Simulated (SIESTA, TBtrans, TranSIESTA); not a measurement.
# Cu(111) with the stacking steps -: electron transport, part 2 of 3

Which level of theory is enough for the transmission of Cu(111) with the stacking steps -? The current runs along the third cell vector; the first and last atoms are layers of the leads.

SIESTA 5.4.2, TranSIESTA 5.4.2 and TBtrans 5.4.2; PBE, numerical atomic orbitals (DZP), PseudoDojo norm-conserving files converted to PSML; other levels are named step by step (the session's first sound run).

So far. Step 2 (The electrode): SIESTA lists orbital radii in bohr. The longest on the lead's atoms, 6.29 bohr, is 3.33 Å, so two such orbitals overlap up to 6.66 Å; the nearest atoms of layers two apart are 8.54 Å apart. The projectors of the pseudopotentials let the Hamiltonian reach a little farther than the overlap. Step 3 (Self-consistent junction, 0 V, case PBE, DZP): The open region is not held to a fixed charge; it ends 4.0e-4 electron over neutrality, which is small.

In doubt: a PseudoDojo file used here is known to give poor structures and forces, which bears on pressures, cells, forces and phonons.

### Step 4. Transmission at zero bias, case PBE, DZP

This step: PBE, numerical atomic orbitals (DZP), PseudoDojo norm-conserving files converted to PSML; open system by non-equilibrium Green functions (TBtrans 5.4.2).

T(E) comes from the Green function of the saved Hamiltonian with both leads attached, energy by energy.

The input, TBT.fdf:

```
TS.Voltage 0 eV
%block TBT.k
  20 0 0 0.0
  0 20 0 0.0
  0 0 1 0.0
%endblock TBT.k
%block TBT.Contour.line
  from -1.02 eV to 1.02 eV
  delta 0.04 eV
  method mid-rule
%endblock TBT.Contour.line
TBT.T.Bulk true
TBT.DOS.Gf true
TBT.T.Eig 0
TBT.Elecs.Eta 0.0001 eV
%include DEV.fdf
```

Started as:

```sh
$ OMP_NUM_THREADS=1 mpirun -n 4 tbtrans TBT.fdf > dzp.tbt0.out
```

The log of the run:

```text
[set-up: chosen lines alone; mixer, timer, moment and ruler lines and repeats of a warning are left out throughout]
                           *  WELCOME TO TBtrans  *
reinit: Reading from file TBT.fdf
reinit: System Label: DEV
tbt: Number of transport k-points = 202
tbt: Electronic temperature (reference)             =  300.0000 K
tbt: No applied bias
tbt:           >> Electrodes <<
tbt: >> Left
tbt:   Chemical shift                               =    0.000000 eV
tbt:   Electronic temperature                       =  300.000000 K
tbt:   Electrode self-energy imaginary Eta          =  0.1000E-03 eV
tbt: >> Right
tbt:   Chemical shift                               =    0.000000 eV
tbt:   Electronic temperature                       =  300.000000 K
tbt:   Electrode self-energy imaginary Eta          =  0.1000E-03 eV
ts:              >> TBtrans contour <<
 Left principal cell is perfect!
 Right principal cell is perfect!
Region (8): [A]-device
  [ 4 -- 11 ]
  [ 1 -- 3 ]
  [ 4 -- 6 ]
  [ 12 -- 14 ]
  [ 9 -- 11 ]
Region (4): [TRI] device region
tbt: [memory] sum of electrode and sparse: 4.594 MB
tbt: Estimated file size of DEV.TBT.nc: 10.582 MB
[...]
Currents (ensure entire Fermi function window):
Left -> Right, V [V] / I [A]:  0.00000     V /  0.00000     A
Left -> Right, V [V] / P [W]:  0.00000     V /  0.00000     W
```

Run time: 59 s. Hardware: 4 MPI ranks of Intel Xeon Platinum 8559C (Emerald Rapids), shared host; peak memory 0.2 GiB.

This step gave:

```
transmission at the Fermi level : 0.7602
open channels of the lead       : 0.8022
conductance                     : 0.7612 G₀
conductance per area            : 1.03e15 S/m²
```

One spin. Transmission against energy, zero at the Fermi level:

| energy (eV) | transmission |
| --- | --- |
| -1.000 | 0.556 |
| -0.960 | 0.557 |
| -0.880 | 0.600 |
| -0.840 | 0.631 |
| -0.800 | 0.639 |
| -0.720 | 0.651 |
| -0.680 | 0.655 |
| -0.640 | 0.659 |
| -0.560 | 0.663 |
| -0.520 | 0.651 |
| -0.440 | 0.655 |
| -0.400 | 0.658 |
| -0.360 | 0.661 |
| -0.280 | 0.690 |
| -0.240 | 0.737 |
| -0.200 | 0.747 |
| -0.120 | 0.761 |
| -0.080 | 0.766 |
| -0.040 | 0.756 |
| 0.000 | 0.760 |
| 0.040 | 0.764 |
| 0.080 | 0.768 |
| 0.120 | 0.771 |
| 0.200 | 0.762 |
| 0.240 | 0.765 |
| 0.280 | 0.768 |
| 0.360 | 0.772 |
| 0.400 | 0.774 |
| 0.440 | 0.780 |
| 0.520 | 0.792 |
| 0.560 | 0.797 |
| 0.600 | 0.857 |
| 0.640 | 0.835 |
| 0.680 | 0.839 |
| 0.720 | 0.841 |
| 0.800 | 0.844 |
| 0.840 | 0.845 |
| 0.880 | 0.845 |
| 0.960 | 0.831 |
| 1.000 | 0.831 |

At the mean Fermi level; k in fractions of b1, b2. Transmission by k, the first 40 of 202 rows:

| k1 | k2 | weight | t |
| --- | --- | --- | --- |
| -0.45 | 1.93e-17 | 0.005 | 0.9992 |
| -0.4 | 5.56e-18 | 0.005 | 0.9998 |
| -0.35 | -8.15e-18 | 0.005 | 0.9999 |
| -0.3 | 1.35e-17 | 0.005 | 0.9998 |
| -0.25 | 1.65e-17 | 0.005 | 0.9998 |
| -0.2 | 2.78e-18 | 0.005 | 0.9997 |
| -0.15 | 6.74e-18 | 0.005 | 0.9997 |
| -0.1 | 1.39e-18 | 0.005 | 0.9979 |
| -0.05 | 6.95e-19 | 0.005 | 1.07e-10 |
| 0 | 0 | 0.0025 | 2.22e-11 |
| 0.5 | -3.30e-17 | 0.0025 | 0.2018 |
| -0.45 | 0.05 | 0.005 | 0.4293 |
| -0.4 | 0.05 | 0.005 | 0.9996 |
| -0.35 | 0.05 | 0.005 | 0.9999 |
| -0.3 | 0.05 | 0.005 | 0.9999 |
| -0.25 | 0.05 | 0.005 | 0.9997 |
| -0.2 | 0.05 | 0.005 | 0.9997 |
| -0.15 | 0.05 | 0.005 | 0.9997 |
| -0.1 | 0.05 | 0.005 | 0.9995 |
| -0.05 | 0.05 | 0.005 | 1.24e-7 |
| 0 | 0.05 | 0.005 | 1.07e-10 |
| 0.05 | 0.05 | 0.005 | 1.07e-10 |
| 0.1 | 0.05 | 0.005 | 1.24e-7 |
| 0.15 | 0.05 | 0.005 | 0.9995 |
| 0.2 | 0.05 | 0.005 | 0.9997 |
| 0.25 | 0.05 | 0.005 | 0.9997 |
| 0.3 | 0.05 | 0.005 | 0.9998 |
| 0.35 | 0.05 | 0.005 | 0.9999 |
| 0.4 | 0.05 | 0.005 | 0.9999 |
| 0.45 | 0.05 | 0.005 | 0.9996 |
| 0.5 | 0.05 | 0.005 | 0.428 |
| -0.45 | 0.1 | 0.005 | 0.002092 |
| -0.4 | 0.1 | 0.005 | 0.874 |
| -0.35 | 0.1 | 0.005 | 0.9999 |
| -0.3 | 0.1 | 0.005 | 0.9999 |
| -0.25 | 0.1 | 0.005 | 0.9997 |
| -0.2 | 0.1 | 0.005 | 0.9996 |
| -0.15 | 0.1 | 0.005 | 0.9995 |
| -0.1 | 0.1 | 0.005 | 0.9996 |
| -0.05 | 0.1 | 0.005 | 0.9995 |

Mulliken DOS an atom, one spin over height of the atomic layer and energy from the Fermi level.

Values in states/eV, 22 rows by 8 columns, each cell a mean:
```
0.119 0.125 0.119 0.119 0.124 0.122 0.124 0.119
0.127 0.135 0.131 0.131 0.133 0.131 0.134 0.128
0.132 0.141 0.140 0.140 0.140 0.137 0.140 0.134
0.149 0.160 0.163 0.163 0.160 0.155 0.154 0.147
0.191 0.200 0.203 0.202 0.199 0.201 0.199 0.183
0.130 0.134 0.130 0.130 0.133 0.135 0.138 0.130
0.119 0.122 0.119 0.119 0.121 0.122 0.127 0.125
0.113 0.119 0.117 0.117 0.118 0.115 0.114 0.110
0.118 0.124 0.123 0.123 0.123 0.121 0.121 0.116
0.127 0.134 0.135 0.135 0.133 0.131 0.134 0.129
0.134 0.142 0.145 0.145 0.141 0.138 0.142 0.140
0.143 0.154 0.161 0.161 0.153 0.146 0.147 0.147
0.160 0.175 0.188 0.188 0.175 0.165 0.158 0.153
0.217 0.227 0.240 0.240 0.227 0.226 0.215 0.198
0.171 0.167 0.169 0.169 0.166 0.179 0.186 0.179
0.135 0.132 0.131 0.131 0.131 0.140 0.144 0.139
0.136 0.134 0.132 0.132 0.134 0.140 0.144 0.141
0.145 0.148 0.146 0.146 0.148 0.150 0.151 0.147
0.154 0.160 0.159 0.159 0.159 0.158 0.158 0.157
0.181 0.195 0.205 0.206 0.195 0.185 0.183 0.179
0.271 0.275 0.293 0.293 0.276 0.281 0.285 0.286
0.160 0.158 0.171 0.171 0.158 0.165 0.170 0.165
```
Columns: height of the atomic layer (Å) from 7.36 to 22.1; rows upwards: energy from the Fermi level (eV) from -1 to 1.

One spin. Table of open channels of the lead by energy, zero at the Fermi level:

| energy (eV) | open channels of the lead |
| --- | --- |
| -1.000 | 0.617 |
| -0.920 | 0.652 |
| -0.880 | 0.682 |
| -0.800 | 0.682 |
| -0.720 | 0.712 |
| -0.640 | 0.712 |
| -0.600 | 0.712 |
| -0.520 | 0.697 |
| -0.440 | 0.727 |
| -0.360 | 0.727 |
| -0.320 | 0.757 |
| -0.240 | 0.802 |
| -0.160 | 0.802 |
| -0.120 | 0.802 |
| -0.040 | 0.802 |
| 0.000 | 0.802 |
| 0.040 | 0.802 |
| 0.120 | 0.802 |
| 0.160 | 0.787 |
| 0.240 | 0.787 |
| 0.320 | 0.787 |
| 0.360 | 0.787 |
| 0.440 | 0.817 |
| 0.520 | 0.817 |
| 0.600 | 0.877 |
| 0.640 | 0.847 |
| 0.720 | 0.847 |
| 0.800 | 0.847 |
| 0.880 | 0.847 |
| 0.920 | 0.847 |
| 1.000 | 0.832 |

One spin; device region. The density of states, device by energy, zero at the Fermi level; read off at these points:

| energy (eV) | density of states, device (states/eV) |
| --- | --- |
| -1.000 | 1.23 |
| -0.920 | 1.60 |
| -0.880 | 2.94 |
| -0.800 | 1.55 |
| -0.720 | 1.31 |
| -0.600 | 1.15 |
| -0.520 | 1.03 |
| -0.440 | 1.10 |
| -0.320 | 1.33 |
| -0.280 | 1.95 |
| -0.240 | 1.92 |
| -0.160 | 1.40 |
| -0.040 | 1.19 |
| 0.000 | 1.16 |
| 0.040 | 1.13 |
| 0.160 | 1.01 |
| 0.240 | 0.962 |
| 0.320 | 0.922 |
| 0.440 | 1.06 |
| 0.520 | 1.06 |
| 0.600 | 2.00 |
| 0.720 | 1.19 |
| 0.800 | 1.09 |
| 0.920 | 1.06 |
| 1.000 | 0.948 |

The conductance is 0.761 G0. By hand: With G0 = 2e²/h = 77.48 µS, G = 0.761 × 77.48 µS = 59.0 µS, a resistance of 17.0 kΩ a cell. Per area that is a resistance of 9.7e-4 Ω µm², or 0.0497 fΩ m² once the contact resistance of the lead's 0.8022 channels (thermal mean) is taken off.

### Step 5. The junction at zero bias, case basis SZ

This step: PBE, numerical atomic orbitals (SZ), PseudoDojo norm-conserving files converted to PSML; open system by non-equilibrium Green functions (TranSIESTA 5.4.2).

Changed here: basis SZ. A smaller basis is cheaper as a rule and a larger one more complete; the conductance shows what that is worth. The electrode was run again at this level first.

The input, DEV.fdf:

```
SystemLabel DEV
NumberOfAtoms 14
NumberOfSpecies 1
%block ChemicalSpeciesLabel
  1 29 Cu
%endblock ChemicalSpeciesLabel
LatticeConstant 1.0 Ang
%block LatticeVectors
  2.573869 0.000000 0.000000
  1.286934 2.229036 0.000000
  0.000000 0.000000 29.421770
%endblock LatticeVectors
AtomicCoordinatesFormat Ang
%block AtomicCoordinatesAndAtomicSpecies
  0.000000 0.000000 1.050777 1
  1.286934 0.743012 3.152332 1
  2.573869 1.486024 5.253887 1
  0.000000 0.000000 7.355442 1
  1.286934 0.743012 9.456997 1
  2.573869 1.486024 11.558552 1
  1.286934 0.743012 13.660107 1
  2.573869 1.486024 15.761662 1
  0.000000 0.000000 17.863217 1
  1.286934 0.743012 19.964772 1
  2.573869 1.486024 22.066327 1
  0.000000 0.000000 24.167882 1
  1.286934 0.743012 26.269437 1
  2.573869 1.486024 28.370992 1
%endblock AtomicCoordinatesAndAtomicSpecies
XC.Functional GGA
XC.Authors PBE
PAO.BasisSize SZ
PAO.EnergyShift 0.01 Ry
PAO.SplitNorm 0.15
Mesh.Cutoff 300 Ry
ElectronicTemperature 300 K
Spin non-polarized
MaxSCFIterations 200
SCF.MustConverge true
SCF.DM.Tolerance 0.002
SCF.H.Tolerance 0.03 eV
TS.SCF.DM.Tolerance 0.0001
TS.SCF.H.Tolerance 2.205e-04 Ry
SCF.Mixer.Method Pulay
SCF.Mixer.Weight 0.05
SCF.Mixer.History 10
WriteMullikenPop 1
%block kgrid.MonkhorstPack
  10 0 0 0.0
  0 10 0 0.0
  0 0 2 0.0
%endblock kgrid.MonkhorstPack
%block TS.Elecs
  Left
  Right
%endblock TS.Elecs
%block TS.Elec.Left
  HS ELEC.TSHS
  chemical-potential Left
  semi-inf-direction -A3
  electrode-position 1
  bulk true
  Eta 0.0001 eV
  Out-of-core true
  tbt.Out-of-core false
%endblock TS.Elec.Left
%block TS.Elec.Right
  HS ELEC.TSHS
  chemical-potential Right
  semi-inf-direction +A3
  electrode-position end -1
  bulk true
  Eta 0.0001 eV
  Out-of-core true
  tbt.Out-of-core false
%endblock TS.Elec.Right
%block TS.ChemPots
  Left
  Right
%endblock TS.ChemPots
%block TS.ChemPot.Left
  mu V/2
  contour.eq
    begin
      C-Left
      T-Left
    end
%endblock TS.ChemPot.Left
%block TS.Contour.C-Left
  part circle
  from -130.0 eV + V/2 to -10 kT + V/2
  points 40
  method g-legendre
%endblock TS.Contour.C-Left
%block TS.Contour.T-Left
  part tail
  from prev to inf
  points 10
  method g-fermi
%endblock TS.Contour.T-Left
%block TS.ChemPot.Right
  mu -V/2
  contour.eq
    begin
      C-Right
      T-Right
    end
%endblock TS.ChemPot.Right
%block TS.Contour.C-Right
  part circle
  from -130.0 eV - V/2 to -10 kT - V/2
  points 40
  method g-legendre
%endblock TS.Contour.C-Right
%block TS.Contour.T-Right
  part tail
  from prev to inf
  points 10
  method g-fermi
%endblock TS.Contour.T-Right
TS.Elecs.Neglect.Principal true
TS.Contours.Eq.Pole 2.5 eV
%block TS.Contours.nEq
  neq
%endblock TS.Contours.nEq
%block TS.Contour.nEq.neq
  part line
  from -|V|/2 - 5 kT to |V|/2 + 5 kT
  delta 0.02 eV
  method mid-rule
%endblock TS.Contour.nEq.neq
Diag.ParallelOverK true
SaveElectrostaticPotential true
DM.UseSaveDM true
SolutionMethod transiesta
TS.Voltage 0 eV
TS.SCF.dQ.Converge false
TS.Contours.nEq.Eta 0.005 eV
```

Started as:

```sh
$ OMP_NUM_THREADS=1 mpirun -n 4 siesta DEV.fdf > sz.scf0.out
```

The log of the run:

```text
[...]
initatomlists: Number of atoms, orbitals, and projectors:     14   140   252
siesta: k-grid: Number of k-points = 116
ts: Voltage                                         =    0.0000 Volts
Attempting to read DM, EDM from TSDE file... Failed...
Attempting to read DM from file... Failed...
InitMesh: MESH = 24 x 24 x 320 = 184320
[...]
iscf     Eharris(eV)        E_KS(eV)     FreeEng(eV)     dDmax    Ef(eV) dHmax(eV)
[...]
ts-scf:   10   -81171.353285   -81171.347745   -81171.347745  0.000267  4.487214  0.046384
[...]
ts-scf:   12   -81171.342617   -81171.343530   -81171.343530  0.000044  4.487214  0.013200
ts-q:   151.988    56.983     0.014    56.983     0.014 -0.113E-02
ts-scf:   13   -81171.345288   -81171.344444   -81171.344444  0.000042  4.487214  0.000169
[...]
SCF Convergence by DM+H criterion
max |DM_out - DM_in|         :     0.0000417242
max |H_out - H_in|      (eV) :     0.0001691238
     Q(TS) - Q(dev)          :    -0.0011325894
SCF cycle converged after 13 iterations
Total charge                  [Q]  :    265.99887
Excess charge                [dQ]  : -1.13259E-03
siesta:         Total =  -72141.459734
siesta:         Fermi =       4.487214
Job completed
```

Elapsed: 27 s, on 4 MPI ranks; peak memory 0.7 GiB.

The open region is not held to a fixed charge; it ends 0.0011 electron under neutrality, which is small.

### Step 6. Transmission at zero bias, case basis SZ

This step: PBE, numerical atomic orbitals (SZ), PseudoDojo norm-conserving files converted to PSML; open system by non-equilibrium Green functions (TBtrans 5.4.2).

TBT.fdf is that of step 4.

Started as:

```sh
$ OMP_NUM_THREADS=1 mpirun -n 4 tbtrans TBT.fdf > sz.tbt0.out
```

The log of the run:

```text
[set-up: chosen lines alone; mixer, timer, moment and ruler lines and repeats of a warning are left out throughout]
                           *  WELCOME TO TBtrans  *
reinit: Reading from file TBT.fdf
reinit: System Label: DEV
tbt: Number of transport k-points = 202
tbt: Electronic temperature (reference)             =  300.0000 K
tbt: No applied bias
tbt:           >> Electrodes <<
tbt: >> Left
tbt:   Chemical shift                               =    0.000000 eV
tbt:   Electronic temperature                       =  300.000000 K
[...]
tbt:   Chemical shift                               =    0.000000 eV
tbt:   Electronic temperature                       =  300.000000 K
tbt:   Electrode self-energy imaginary Eta          =  0.1000E-03 eV
ts:              >> TBtrans contour <<
 Left principal cell is perfect!
 Right principal cell is perfect!
Region (8): [A]-device
  [ 4 -- 11 ]
  [ 1 -- 3 ]
  [ 4 -- 6 ]
  [ 12 -- 14 ]
  [ 9 -- 11 ]
Region (4): [TRI] device region
tbt: [memory] sum of electrode and sparse: 1.187 MB
tbt: Estimated file size of DEV.TBT.nc: 5.630 MB
[...]
Currents (ensure entire Fermi function window):
Left -> Right, V [V] / I [A]:  0.00000     V /  0.00000     A
Left -> Right, V [V] / P [W]:  0.00000     V /  0.00000     W
```

Wall time 15 s (4 MPI ranks); peak memory 0.18 GiB.

One spin. Table of transmission by energy, zero at the Fermi level:

| energy (eV) | transmission |
| --- | --- |
| -1.000 | 0.737 |
| -0.920 | 0.752 |
| -0.880 | 0.752 |
| -0.800 | 0.752 |
| -0.720 | 0.752 |
| -0.640 | 0.781 |
| -0.600 | 0.782 |
| -0.520 | 0.782 |
| -0.440 | 0.782 |
| -0.360 | 0.782 |
| -0.320 | 0.782 |
| -0.240 | 0.782 |
| -0.160 | 0.782 |
| -0.120 | 0.782 |
| -0.040 | 0.809 |
| 0.000 | 0.811 |
| 0.040 | 0.812 |
| 0.120 | 0.812 |
| 0.160 | 0.812 |
| 0.240 | 0.826 |
| 0.320 | 0.869 |
| 0.360 | 0.871 |
| 0.440 | 0.872 |
| 0.520 | 0.872 |
| 0.600 | 0.872 |
| 0.640 | 0.872 |
| 0.720 | 0.872 |
| 0.800 | 0.872 |
| 0.880 | 0.882 |
| 0.920 | 0.895 |
| 1.000 | 0.899 |

The conductance is 0.808 G0, 6.2 % over that of the case PBE, DZP. Per area that is a resistance of 9.2e-4 Ω µm².

### Step 7. Self-consistent junction, 0 V, case basis TZP, energy shift 0.002 Ry

This step: PBE, numerical atomic orbitals (TZP), PseudoDojo norm-conserving files converted to PSML; open system by non-equilibrium Green functions (TranSIESTA 5.4.2).

Changed here: basis TZP, energy shift 0.002 Ry. A smaller basis is cheaper as a rule and a larger one more complete; the conductance shows what that is worth. The electrode was run again at this level first.

DEV.fdf: that of step 5 with these lines changed.

```diff
@@ -31,4 +31,4 @@
 XC.Authors PBE
-PAO.BasisSize SZ
-PAO.EnergyShift 0.01 Ry
+PAO.BasisSize TZP
+PAO.EnergyShift 0.002 Ry
 PAO.SplitNorm 0.15
@@ -63,3 +63,3 @@
   Eta 0.0001 eV
-  Out-of-core true
+  Out-of-core false
   tbt.Out-of-core false
@@ -73,3 +73,3 @@
   Eta 0.0001 eV
-  Out-of-core true
+  Out-of-core false
   tbt.Out-of-core false
```

Started as:

```sh
$ OMP_NUM_THREADS=1 mpirun -n 4 siesta DEV.fdf > long.scf0.out
```

The log of the run:

```text
[...]
initatomlists: Number of atoms, orbitals, and projectors:     14   350   252
siesta: k-grid: Number of k-points = 116
ts: Voltage                                         =    0.0000 Volts
Attempting to read DM, EDM from TSDE file... Failed...
Attempting to read DM from file... Failed...
InitMesh: MESH = 24 x 24 x 320 = 184320
[...]
iscf     Eharris(eV)        E_KS(eV)     FreeEng(eV)     dDmax    Ef(eV) dHmax(eV)
[...]
ts-scf:  184   -80962.821507   -80962.821712   -80962.821712  0.000295 -3.850162  0.000437
[...]
ts-scf:  186   -80962.823608   -80962.822502   -80962.822502  0.000446 -3.850162  0.000725
ts-q:   151.574    56.572     0.428    56.576     0.424 -0.143E-02
ts-scf:  187   -80962.822697   -80962.822601   -80962.822601  0.000069 -3.850162  0.000210
[...]
SCF Convergence by DM+H criterion
max |DM_out - DM_in|         :     0.0000689551
max |H_out - H_in|      (eV) :     0.0002100992
     Q(TS) - Q(dev)          :    -0.0014277900
SCF cycle converged after 187 iterations
Total charge                  [Q]  :    265.99857
Excess charge                [dQ]  : -1.42779E-03
siesta:         Total =  -72228.792207
siesta:         Fermi =      -3.850162
Job completed
```

Wall time 83 min (4 MPI ranks); peak memory 1.2 GiB.

The open region is not held to a fixed charge; it ends 0.0014 electron under neutrality, which is small.

### Step 8. T(E) at 0 V, case basis TZP, energy shift 0.002 Ry

This step: PBE, numerical atomic orbitals (TZP), PseudoDojo norm-conserving files converted to PSML; open system by non-equilibrium Green functions (TBtrans 5.4.2).

TBT.fdf is that of step 6.

Started as:

```sh
$ OMP_NUM_THREADS=1 mpirun -n 4 tbtrans TBT.fdf > long.tbt0.out
```

The log of the run:

```text
[set-up: chosen lines alone; mixer, timer, moment and ruler lines and repeats of a warning are left out throughout]
                           *  WELCOME TO TBtrans  *
reinit: Reading from file TBT.fdf
reinit: System Label: DEV
tbt: Number of transport k-points = 202
tbt: Electronic temperature (reference)             =  300.0000 K
tbt: No applied bias
tbt:           >> Electrodes <<
tbt: >> Left
tbt:   Chemical shift                               =    0.000000 eV
tbt:   Electronic temperature                       =  300.000000 K
[...]
Overlap          :  S(59,12834)|@R=2 =   0.00
 Right principal cell is extending out with 96 elements:
    Atom 1 connects with atom 3
    Orbital 9 connects with orbital 59
    Hamiltonian value: |H(9,23684)|@R=-2 =  0.411E-05 eV
    Overlap          :  S(9,23684)|@R=-2 =   0.00
Region (8): [A]-device
  [ 4 -- 11 ]
  [ 1 -- 3 ]
  [ 4 -- 7 ]
  [ 12 -- 14 ]
  [ 8 -- 11 ]
Region (3): [TRI] device region
tbt: [memory] sum of electrode and sparse: 13.649 MB
tbt: Estimated file size of DEV.TBT.nc: 13.885 MB
[...]
Currents (ensure entire Fermi function window):
Left -> Right, V [V] / I [A]:  0.00000     V /  0.00000     A
Left -> Right, V [V] / P [W]:  0.00000     V /  0.00000     W
```

The job ended after 2.3 min (4 MPI ranks; peak memory 0.31 GiB).

One spin. Transmission against energy, zero at the Fermi level:

| energy (eV) | transmission |
| --- | --- |
| -1.000 | 0.557 |
| -0.920 | 0.582 |
| -0.880 | 0.629 |
| -0.800 | 0.642 |
| -0.720 | 0.652 |
| -0.640 | 0.659 |
| -0.600 | 0.661 |
| -0.520 | 0.666 |
| -0.440 | 0.655 |
| -0.360 | 0.662 |
| -0.320 | 0.676 |
| -0.240 | 0.745 |
| -0.160 | 0.759 |
| -0.120 | 0.765 |
| -0.040 | 0.774 |
| 0.000 | 0.776 |
| 0.040 | 0.766 |
| 0.120 | 0.773 |
| 0.160 | 0.776 |
| 0.240 | 0.767 |
| 0.320 | 0.772 |
| 0.360 | 0.774 |
| 0.440 | 0.778 |
| 0.520 | 0.797 |
| 0.600 | 0.868 |
| 0.640 | 0.871 |
| 0.680 | 0.873 |
| 0.720 | 0.845 |
| 0.800 | 0.846 |
| 0.880 | 0.847 |
| 0.920 | 0.847 |
| 1.000 | 0.832 |

The conductance is 0.772 G0, 1.4 % over that of the case PBE, DZP. Per area that is a resistance of 9.6e-4 Ω µm², or 0.0360 fΩ m² once the contact resistance of the lead's 0.8022 channels (thermal mean) is taken off.

(Part 2 of 3 ends here.)

[Logs are printed without paths, hosts, clocks, repeated set-up lines and the standing remarks that a program may print on its own settings, such as how far it seeks lower states.]

[Hosts, paths, dates, database ids (printed as entryN), source tags and the programs' standing remarks are cut or masked in the printed files.]

[The hand estimate by Mott's formula is printed only where it lies within 25 % of the full integral.]
